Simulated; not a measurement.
# SrVO3 (Pm-3m): electron–phonon coupling and resistivity, part 2 of 3

Question: is the lattice of SrVO3 (Pm-3m) stable, and if so, what are its coupling constant and resistivity?

DFT PBE, scalar-relativistic, plane waves, PAW; PAW set soft_1.

So far. Step 2 (Relaxing cell and atoms): The largest force is now zero by symmetry and the largest stress component 0.0027 GPa, small enough for phonons. The relaxed cell has a = 3.861 Å (conventional setting).

## 3. Resistivity: q 2×2×2, k 4×4×4, scattering 8×8×8

The cheapest meshes give a first estimate and the cost of a run.

input.yaml

```yaml
crystal:
  lattice:
    - [3.8607585931, 0.0, 0.0]
    - [0.0, 3.8607585931, 0.0]
    - [0.0, 0.0, 3.8607585931]
  atoms:
    - { symbol: Sr, position: [0.5, 0.5, 0.5] }
    - { symbol: V, position: [0.0, 0.0, 0.0], spin: 0.42 }
    - { symbol: O, position: [0.5, 0.0, 0.0] }
    - { symbol: O, position: [0.0, 0.5, 0.0] }
    - { symbol: O, position: [0.0, 0.0, 0.5] }
kpoints:
  mp_grid: { grid: [4, 4, 4] }
hamiltonian:
  xc: pbe
  pseudopotentials: { kind: paw, paw: { folder: soft_1 } }
scf:
  occupations: { method: gaussian, width: 0.15 }
output:
  eigenvalues: true
  populations: true
magnetization:
  spin_polarized: true
phonons:
  method: dfpt
  qmesh: [2, 2, 2]
  temperatures: { t_max: 1000, t_step: 50 }
  qpath:
    path:
      - [[0.0, 0.0, 0.0], [0.0, 0.5, 0.0], [0.5, 0.5, 0.0], [0.0, 0.0, 0.0], [0.5, 0.5, 0.5], [0.0, 0.5, 0.0]]
      - [[0.5, 0.5, 0.5], [0.5, 0.5, 0.0]]
    npoints: 10
  electrical_resistivity:
    mesh: [8, 8, 8]
    temperatures: [20.0, 50.0, 80.0, 100.0, 150.0, 200.0, 273.0, 300.0, 400.0, 500.0, 600.0, 800.0]
  electron_occupations: "off"
```

Launch:

```console
$ dft run input.yaml --threads 8 --pin off --max-ram 20480MiB --backend cpu --events-out ev --progress --plain --runs-dir out
```

Numbers of over 12 decimals in the logs are rounded to 6 here.

What it wrote:

```text
[...]
Crystal: 5 atoms, lattice volume = 57.546 Å³
Basis set: ecut = 420 eV, 1141 PW (Γ), exchange–correlation on 54×54×54 points (8 copies of the dense FFT grid, shifted against one another)
Bands: 26, of which v1, the nominal top of the filled ones, is band 21 counted from 1 (20 counted from 0)
Symmetry: 48 space group operations
[...]
k-points: 10 of 64
[...]
Starting moments: Σ|m| = 0.42 μB on 1 of 5 sites
[...]
SCF 1 converged in 11 iterations: F = -8165.233231 eV  dr2 = 5.07e-9
[...]
a single point of the input's cell can leave the moments in the input for a lower state (scf.lower_state_search): this run first made a single point of its cell. This run's own SCFs start from the density of the state that the single point found, with the moments in the input. The single point stayed on the moments in the input.
[...]
Stability of the state it starts from, as read at its close in the collinear treatment: not read negative (Ritz values of 1 − χ₀K, real part plus size of imaginary part, from 0.92 to 1.0, by its mixing steps under the symmetry group of the SCF that read it); its run was given moments
[...]
SCF iter   1: F=—  HF=-8165.233226 eV  |F-HF|=—  |Δ(HF+E_count)|=         —  Δρ=1.19e-6 (↑1.19e-6 ↓1.09e-6)  dr2=2.93e-9  dr2_m=1.17e-11  M=0.625 μB ∫|m|=0.642 μB  β_m=0.65  ethr=1.20e-6  ⟨swp⟩=3.6  Hψ=3942  notcnv=0
[...]
spin=Collinear: Resta preconditioning applied to the charge; magnetization (m = ρ↑ − ρ↓) channel mixes plain (no charge-response kernel on spin).
SCF iter   2: F=—  HF=-8165.233231 eV  |F-HF|=—  |Δ(HF+E_count)|=   5.00e-6  Δρ=5.28e-7 (↑5.28e-7 ↓5.28e-7)  dr2=4.99e-10  dr2_m=1.04e-12  M=0.625 μB ∫|m|=0.642 μB  β_m=0.41  ethr=7.15e-12  ⟨swp⟩=4.8  Hψ=1728  notcnv=0
[...]
SCF iter   5: F=-8165.233231 eV  HF=-8165.233231 eV  |F-HF|=0.00e0  |Δ(HF+E_count)|=  1.82e-12  Δρ=4.51e-8 (↑4.25e-8 ↓4.51e-8)  dr2=2.75e-12  dr2_m=8.04e-15  M=0.625 μB ∫|m|=0.642 μB  ethr=1.00e-12  ⟨swp⟩=5.6  Hψ=2481  notcnv=0
SCF 2 converged in 5 iterations: F = -8165.233231 eV  dr2 = 2.75e-12
[...]
SCF iter   7: F=-8165.233231 eV  HF=-8165.233231 eV  |F-HF|=2.73e-12  |Δ(HF+E_count)|=    0.00e0  Δρ=5.81e-8 (↑5.81e-8 ↓5.79e-8)  dr2=7.05e-12  dr2_m=7.53e-15  M=0.625 μB ∫|m|=0.642 μB  ethr=1.00e-12  ⟨swp⟩=2.0  Hψ=826  notcnv=0
SCF 3 converged in 7 iterations: F = -8165.233231 eV  dr2 = 7.05e-12
phonons: the bands overlap, so this run is a metal and interpolates without the dipole-dipole term. If the crystal is really an insulator or semiconductor, its LO-TO splitting is missing
NSCF: frozen V_eff on 10 k-points
[...]
DFPT response loops at q = (0, 0, 0) (fractional): preconditioner auto → Kerker (q_TF=auto, 2.578 Å⁻¹) (partly filled bands, converged f_vac=0.001); β = 1.00, the filter's whole step (`scf.mixing.beta` (0.30) is not read by the response loops under this deck's `scf.mixing.preconditioner`; to damp them name `kerker` or `kerker_dos`, under which they read `scf.mixing.beta`, and type it under 1.00, their step now; both keys bind the ground state too); Anderson in place of MSR1
[...]
SCF iter   5: F=-8165.233231 eV  HF=-8165.233231 eV  |F-HF|=1.82e-12  |Δ(HF+E_count)|=  1.82e-12  Δρ=4.48e-8 (↑4.23e-8 ↓4.48e-8)  dr2=2.73e-12  dr2_m=7.81e-15  M=0.625 μB ∫|m|=0.642 μB  ethr=1.00e-12  ⟨swp⟩=2.0  Hψ=1261  notcnv=0
SCF 4 converged in 5 iterations: F = -8165.233231 eV  dr2 = 2.73e-12
[...]
SCF converged after 5 iterations
Magnetization: 0.6250 μB (20.8125 up, 20.1875 down)
Absolute magnetization: 0.6438 μB (∫|ρ↑−ρ↓|, with the PAW one-centre terms)
[...]
Per-site moments (μB) at R_I (Å): [(-0.000439224, 1.126112), (0.464785, 0.796281), (0.0079504, 0.796281), (0.0079504, 0.796281), (0.0079504, 0.796281)]
Free energy (F): -8165.233231 eV
[...]
Internal energy: -8165.210722 eV  (E = F + TS)
E sigma→0 (E₀):  -8165.221976 eV
Entropy (-TS):   -0.022509 eV (-4.502 meV/atom)
Fermi energy:    12.250645 eV
[...]
--- Band table (eV; the first three rows and the last of 20) ---
  k-point 0 ↑: bands = [... 17 lower, 9.8945, 9.8945, 9.8945, 11.0110, 11.0110, 11.0110, 13.3523, 13.3523, ... 1 higher]
  k-point 1 ↑: bands = [... 17 lower, 8.6250, 9.5995, 9.5995, 11.0625, 12.1473, 12.1473, 13.3599, 14.7426, ... 1 higher]
  k-point 2 ↑: bands = [... 17 lower, 8.2474, 9.4575, 9.4575, 11.1154, 12.9314, 12.9314, 13.3651, 15.6326, ... 1 higher]
  k-point 9 ↓: bands = [... 17 lower, 10.2913, 10.2913, 10.2913, 14.0879, 14.0879, 14.0879, 17.5000, 17.5000, ... 1 higher]
--- Phonons (Γ-DFPT): 4 representative perturbations + reference (Σ response iterations 28) ---
  ASR residual: 2.118e-4 → 0.000e0 eV/Å²; symmetrization residual: 1.451e-7 eV/Å²
  ASR residual per site (eV/Å²): 1.73e-4 2.12e-4 6.16e-5 6.16e-5 6.16e-5
  Γ frequencies (cm⁻¹): 0.00 0.00 0.00 151.38 151.38 151.38 301.45 301.45 301.45 324.10 324.10 324.10 535.94 535.94 535.94
--- Phonons (arbitrary-q DFPT): 4 irreducible q on the 2×2×2 mesh ---
  q = [0.0000, 0.0000, 0.0000] (star 1, of the zone-centre solve; hermiticity 2.44e-8, symmetrization 2.34e-12): -0.00 0.00 0.00 151.38 151.38 151.38 301.45 301.45 301.45 324.10 324.10 324.10 535.94 535.94 535.94
  q = [0.0000, 0.0000, -0.5000] (star 3, 9 solved perturbations in 126 linear systems a pass and spin channel, the states on 27 of 64 k-point pairs; hermiticity 1.42e-8, symmetrization 3.02e-13): 108.81 108.81 153.37 153.37 155.17 253.48 300.60 300.60 335.46 335.46 350.37 499.85 501.84 501.84 529.42
[...]
sum rule: each row above includes the acoustic sum rule's correction from the zone centre's row sums; it moved no ω² by more than (1.06 cm⁻¹)²
  mesh force constants: q→R imaginary residual 1.59e-17; ASR residual 2.118e-4 → 0.000e0 eV/Å²; symmetrization residual 2.487e-14 eV/Å²
  interpolated dispersion: 62 rows × 15 modes
  density of states and harmonic sums: on the 16×16×16 q-mesh, interpolated from the force constants of a 2×2×2 supercell (no non-analytic term)
  largest difference from the sums on the solved wave vectors: F 5.12e-2 eV, S 8.34e-5 and C_V 3.22e-5 eV/K
  zero-point energy: 0.288978 eV/cell   skipped modes (ω ≤ 0): 3   left out of the sums: 4.88e-5 of the cell's modes: C_V's classical limit lies that fraction below 3 k_B per atom; for a crystal, a wire or a layer, F and S can be off by more, and a phonons.interpolated_qmesh denser along its periods is the remedy for the sampling
--- Electrical resistivity: potentials and phonons of a 2×2×2 supercell ---
  scattering by harmonic phonons alone, with no dipole-dipole term; scattering by other electrons, impurities, surfaces and spin disorder is left out, and so is spin–orbit coupling
  the resistivity is that of a variational response, whose dependence on the energy is improved iteratively
  at the Fermi level of each mesh (of a tensor a third of its trace):
           mesh   spin    states/(eV spin)  plasma energy (eV)         λ      λ_tr    ħω_log (meV)
          8×8×8     up              1.1930              3.1615    0.4556    0.5589          36.798
          8×8×8   down              0.6889              2.3757    0.3241    0.4078          24.576
          4×4×4     up              1.5535              3.3860    0.5626    0.6858          37.115
          4×4×4   down              0.4615              1.8311    0.1732    0.1911          27.706
  resistivity on the deck's mesh, µΩ·cm:
     T (K)       trace/3  mesh converged            xx            yy            zz    lowest order   relaxation time
     20.00     9.7271e-3              no     9.7271e-3     9.7271e-3     9.7271e-3       2.4118e-2         1.2757e-2
     50.00     6.3544e-1              no     6.3544e-1     6.3544e-1     6.3544e-1       8.9318e-1         5.6908e-1
     80.00      2.3094e0              no      2.3094e0      2.3094e0      2.3094e0        2.7416e0          1.9072e0
    100.00      3.8556e0              no      3.8556e0      3.8556e0      3.8556e0        4.4594e0          3.1775e0
    150.00      9.1041e0              no      9.1042e0      9.1041e0      9.1041e0        1.0134e1          7.5512e0
    200.00      1.5714e1              no      1.5714e1      1.5714e1      1.5714e1        1.6867e1          1.2994e1
    273.00      2.6204e1              no      2.6204e1      2.6204e1      2.6204e1        2.7165e1          2.1509e1
    300.00      3.0108e1              no      3.0108e1      3.0108e1      3.0108e1        3.0973e1          2.4665e1
    400.00      4.4272e1              no      4.4272e1      4.4272e1      4.4272e1        4.4874e1          3.6128e1
    500.00      5.7939e1              no      5.7939e1      5.7939e1      5.7939e1        5.8462e1          4.7237e1
    600.00      7.1236e1              no      7.1236e1      7.1236e1      7.1236e1        7.1835e1          5.8101e1
    800.00      9.7264e1              no      9.7264e1      9.7264e1      9.7264e1        9.8324e1          7.9496e1
  mean free path at 20 K (of a tensor a third of its trace): 18735 nm by what each carries, 13864 by the Fermi surface alone
  Hall coefficient in a weak field at 20 K (a third of the trace): -3.349e-10 m³/C (as a tensor it moves by 24.7 % between the two finest meshes); by each state's relaxation time: -3.492e-10 m³/C; by a constant relaxation time: -2.900e-10 m³/C
[...]
the resistivity times a path that all electrons share, by the Fermi surface of the deck's mesh alone (a third of the trace): 1.349e-15 Ω·m²
  not converged in the mesh (λ; λ_tr; the resistivity at 20 K by 29.40 %; the resistivity at 50 K by 6.92 %; the resistivity at 80 K by 8.41 %; the resistivity at 100 K by 8.73 %; the resistivity at 150 K by 8.88 %; the resistivity at 200 K by 8.82 %; the resistivity at 273 K by 8.61 %; the resistivity at 300 K by 8.53 %; the resistivity at 400 K by 8.26 %; the resistivity at 500 K by 7.93 %; the resistivity at 600 K [...]
  vibrations of 8 cells: unjudged by the run; compare a larger repeat
  the changes of the potential over all sites missed a rigid shift's by 0.00 % (the site terms' by 0.00 %)
  between the force constants' wavevectors the phonons are obtained by Fourier interpolation alone: phonons.electron_occupations is off
--- Löwdin populations: 5 sites ---
  site symbol       q [e]    m [muB]
     0     Sr      8.2543    -0.0017
     1      V     11.7558     0.6060
     2      O      6.8865     0.0053
     3      O      6.8865     0.0053
     4      O      6.8865     0.0053
  spilling = 0.008058 (of n_electrons = 41.000000)
```

Run time: 43 s. Hardware: 8 threads of Arm Neoverse V2, shared host; peak memory 1.2 GiB.

Numbers from this step:

```
magnetization                                                                  : 0.6250 μB
absolute magnetization                                                         : 0.6438 μB
site moments                                                                   : -4.39e-4, 0.4648, 0.007950, 0.007950, 0.007950 μB
zero point energy                                                              : 0.2890 eV/cell
share of imaginary modes in the plain interpolation between solved wavevectors : 0
highest frequency, solved or plainly interpolated                              : 657.9 cm⁻¹
Debye temperature (second moment)                                              : 643 K
resistivity at 300 K                                                           : 30.11 μΩ cm
resistivity times mean free path                                               : 13.49, 13.49, 13.49 × 10⁻¹⁶ Ω m² (xx, yy, zz)
coupling constant λ, spin up                                                   : 0.4556
coupling constant λ, spin down                                                 : 0.3241
log mean phonon energy ħω_log, spin up                                         : 36.8 meV
log mean phonon energy ħω_log, spin down                                       : 24.58 meV
density of states at the Fermi level, spin up                                  : 1.193 states/eV a spin and cell
density of states at the Fermi level, spin down                                : 0.6889 states/eV a spin and cell
transport coupling constant λ_tr, spin up                                      : 0.5589, 0.5589, 0.5589 (xx, yy, zz)
```

Phonon-limited, linearised Boltzmann equation on a 8x8x8 mesh. Table of resistivity, along x by temperature:

```csv
temperature (K),"resistivity, along x (μΩ cm)"
20,0.00973
50,0.635
80,2.31
100,3.86
150,9.10
200,15.7
273,26.2
300,30.1
400,44.3
500,57.9
600,71.2
800,97.3
```

By its own test the run is not converged in the mesh. λ = 0.407 and 30.1 μΩ cm at 300 K. The run's own test puts 9 % between its two finest meshes on the component of the resistivity at 300 K that moves most, so it is not converged. By the run's own test λ of one spin channel moves by 47 % between its two finest scattering meshes.

## 4. Resistivity: q 2×2×2, k 6×6×6, scattering 8×8×8

The next rung changes the k mesh of the density and its response.

Changes to input.yaml since step 3:

```diff
@@ -12,3 +12,3 @@
 kpoints:
-  mp_grid: { grid: [4, 4, 4] }
+  mp_grid: { grid: [6, 6, 6] }
 hamiltonian:
@@ -35,2 +35 @@
     temperatures: [20.0, 50.0, 80.0, 100.0, 150.0, 200.0, 273.0, 300.0, 400.0, 500.0, 600.0, 800.0]
-  electron_occupations: "off"
```

The mesh is denser.

What it wrote:

```text
[...]
Crystal: 5 atoms, lattice volume = 57.546 Å³
Basis set: ecut = 420 eV, 1141 PW (Γ), exchange–correlation on 54×54×54 points (8 copies of the dense FFT grid, shifted against one another)
Bands: 26, of which v1, the nominal top of the filled ones, is band 21 counted from 1 (20 counted from 0)
Symmetry: 48 space group operations
[...]
k-points: 20 of 216
[...]
Starting moments: Σ|m| = 0.42 μB on 1 of 5 sites
[...]
SCF 1 converged in 11 iterations: F = -8165.290952 eV  dr2 = 5.98e-9
[...]
SCF iter   8: F=-8165.290952 eV  HF=-8165.290952 eV  |F-HF|=9.09e-13  |Δ(HF+E_count)|=  9.09e-13  Δρ=8.44e-9 (↑8.44e-9 ↓7.33e-9)  dr2=1.80e-13  dr2_m=7.40e-16  M=0.462 μB ∫|m|=0.496 μB  ethr=1.00e-12  ⟨swp⟩=4.0  Hψ=4070  notcnv=0
SCF 2 converged in 8 iterations: F = -8165.290952 eV  dr2 = 1.80e-13
[...]
SCF iter  10: F=-8165.290952 eV  HF=-8165.290952 eV  |F-HF|=0.00e0  |Δ(HF+E_count)|=  9.09e-12  Δρ=5.80e-9 (↑5.77e-9 ↓5.80e-9)  dr2=8.38e-14  dr2_m=2.22e-17  M=0.462 μB ∫|m|=0.496 μB  ethr=1.00e-12  ⟨swp⟩=2.0  Hψ=2686  notcnv=0
SCF 3 converged in 10 iterations: F = -8165.290952 eV  dr2 = 8.38e-14
[...]
SCF iter   8: F=-8165.290952 eV  HF=-8165.290952 eV  |F-HF|=9.09e-13  |Δ(HF+E_count)|=  9.09e-13  Δρ=9.61e-9 (↑9.61e-9 ↓8.41e-9)  dr2=2.56e-13  dr2_m=7.20e-16  M=0.462 μB ∫|m|=0.496 μB  ethr=1.00e-12  ⟨swp⟩=1.1  Hψ=2263  notcnv=0
SCF 4 converged in 8 iterations: F = -8165.290952 eV  dr2 = 2.56e-13
[...]
SCF converged after 8 iterations
Magnetization: 0.4624 μB (20.7312 up, 20.2688 down)
Absolute magnetization: 0.4956 μB (∫|ρ↑−ρ↓|, with the PAW one-centre terms)
[...]
Per-site moments (μB) at R_I (Å): [(0.000877425, 1.126112), (0.357419, 0.796281), (-0.00472416, 0.796281), (-0.00472416, 0.796281), (-0.00472416, 0.796281)]
Free energy (F): -8165.290952 eV
[...]
Internal energy: -8165.273242 eV  (E = F + TS)
E sigma→0 (E₀):  -8165.282097 eV
Entropy (-TS):   -0.017709 eV (-3.542 meV/atom)
Fermi energy:    12.233680 eV
[...]
--- Band table (eV; the first three rows and the last of 40) ---
  k-point 0 ↑: bands = [... 17 lower, 9.8881, 9.8881, 9.8881, 11.0965, 11.0965, 11.0965, 13.4012, 13.4012, ... 1 higher]
  k-point 1 ↑: bands = [... 17 lower, 9.1101, 9.6956, 9.6956, 11.1227, 11.7415, 11.7415, 13.4056, 14.2002, ... 1 higher]
  k-point 2 ↑: bands = [... 17 lower, 8.4249, 9.5184, 9.5184, 11.1763, 12.6299, 12.6299, 13.4117, 15.2596, ... 1 higher]
  k-point 19 ↓: bands = [... 17 lower, 10.2590, 10.2590, 10.2590, 14.0197, 14.0197, 14.0197, 17.4973, 17.4973, ... 1 higher]
[...]
ASR residual: 1.458e-4 → 0.000e0 eV/Å²; symmetrization residual: 3.808e-7 eV/Å²
  ASR residual per site (eV/Å²): 1.92e-5 1.46e-4 7.66e-5 7.66e-5 7.66e-5
[...]
--- Phonons (arbitrary-q DFPT): 4 irreducible q on the 2×2×2 mesh ---
[...]
interpolated dispersion: 62 rows × 15 modes
[...]
--- Electrical resistivity: potentials and phonons of a 2×2×2 supercell ---
[...]
at the Fermi level of each mesh (of a tensor a third of its trace):
[...]
8×8×8     up              1.1491              3.1435    0.8575    0.9436          35.073
          8×8×8   down              0.6636              2.3603    0.7719    0.6785          25.038
          4×4×4     up              1.5039              3.3452    1.0253    1.1056          37.209
          4×4×4   down              0.5672              2.0134    0.4834    0.4121          30.593
  resistivity on the deck's mesh, µΩ·cm:
[...]
20.00     3.1241e-2              no     3.1241e-2     3.1241e-2     3.1241e-2       5.0736e-2         5.2596e-2
     50.00      1.2426e0              no      1.2426e0      1.2426e0      1.2426e0        1.5513e0          1.4852e0
     80.00      3.9719e0              no      3.9719e0      3.9719e0      3.9719e0        4.5202e0          4.4308e0
    100.00      6.3998e0              no      6.3998e0      6.3998e0      6.3998e0        7.1932e0          6.9754e0
    150.00      1.4637e1              no      1.4637e1      1.4637e1      1.4637e1        1.6172e1          1.5505e1
    200.00      2.5302e1              no      2.5302e1      2.5302e1      2.5302e1        2.7212e1          2.6379e1
    273.00      4.2661e1              no      4.2661e1      4.2661e1      4.2661e1        4.4505e1          4.3844e1
    300.00      4.9179e1              no      4.9179e1      4.9179e1      4.9179e1        5.0945e1          5.0374e1
    400.00      7.2824e1              no      7.2824e1      7.2824e1      7.2824e1        7.4427e1          7.4068e1
    500.00      9.5513e1              no      9.5513e1      9.5513e1      9.5513e1        9.7230e1          9.6885e1
    600.00      1.1750e2              no      1.1750e2      1.1750e2      1.1750e2        1.1951e2          1.1908e2
    800.00      1.6044e2              no      1.6044e2      1.6044e2      1.6044e2        1.6333e2          1.6263e2
[...]
vibrations of 8 cells: unjudged by the run; compare a larger repeat
[...]
--- Löwdin populations: 5 sites ---
  site symbol       q [e]    m [muB]
     0     Sr      8.2556     0.0004
     1      V     11.7651     0.4791
     2      O      6.8831    -0.0077
     3      O      6.8831    -0.0077
     4      O      6.8831    -0.0077
  spilling = 0.008053 (of n_electrons = 41.000000)
```

Run time: 81 s. Hardware: 8 threads; peak memory 0.94 GiB.

Numbers from this step:

| Property | Result |
| --- | --- |
| magnetization | 0.4624 μB |
| absolute magnetization | 0.4956 μB |
| site moments | 8.77e-4, 0.3574, -0.004724, -0.004724, -0.004724 μB |
| zero point energy | 0.2898 eV/cell |
| highest frequency, solved or plainly interpolated | 688.3 cm⁻¹ |
| Debye temperature (second moment) | 644 K |
| resistivity at 300 K | 49.18 μΩ cm |
| resistivity times mean free path | 13.81, 13.81, 13.81 × 10⁻¹⁶ Ω m² (xx, yy, zz) |
| coupling constant λ, spin up | 0.8575 |
| coupling constant λ, spin down | 0.7719 |
| log mean phonon energy ħω_log, spin up | 35.07 meV |
| log mean phonon energy ħω_log, spin down | 25.04 meV |
| density of states at the Fermi level, spin up | 1.149 states/eV a spin and cell |
| density of states at the Fermi level, spin down | 0.6636 states/eV a spin and cell |
| transport coupling constant λ_tr, spin up | 0.9436, 0.9436, 0.9436 (xx, yy, zz) |
| transport coupling constant λ_tr, spin down | 0.6785, 0.6785, 0.6785 (xx, yy, zz) |

Phonon-limited, linearised Boltzmann equation on a 8x8x8 mesh. Table of resistivity, along x by temperature:

```csv
temperature (K),"resistivity, along x (μΩ cm)"
20,0.0312
50,1.24
80,3.97
100,6.4
150,14.6
200,25.3
273,42.7
300,49.2
400,72.8
500,95.5
600,118
800,160
```

By its own test the run is not converged in the mesh. λ = 0.826 and 49.2 μΩ cm at 300 K, against 0.407 and 30.1 in the run with q 2×2×2, k 4×4×4, scattering 8×8×8 (+102.8 % and +63.3 %). By the run's own test λ of one spin channel moves by 37 % between its two finest scattering meshes.

(Continued in part 3 of 3.)

[Logs are printed without paths, hosts, clocks, repeated set-up lines and the standing remarks that a program may print on its own settings, such as how far it seeks lower states.]

[Hosts, paths, dates, database ids (printed as entryN), source tags and the programs' standing remarks are cut or masked in the printed files.]
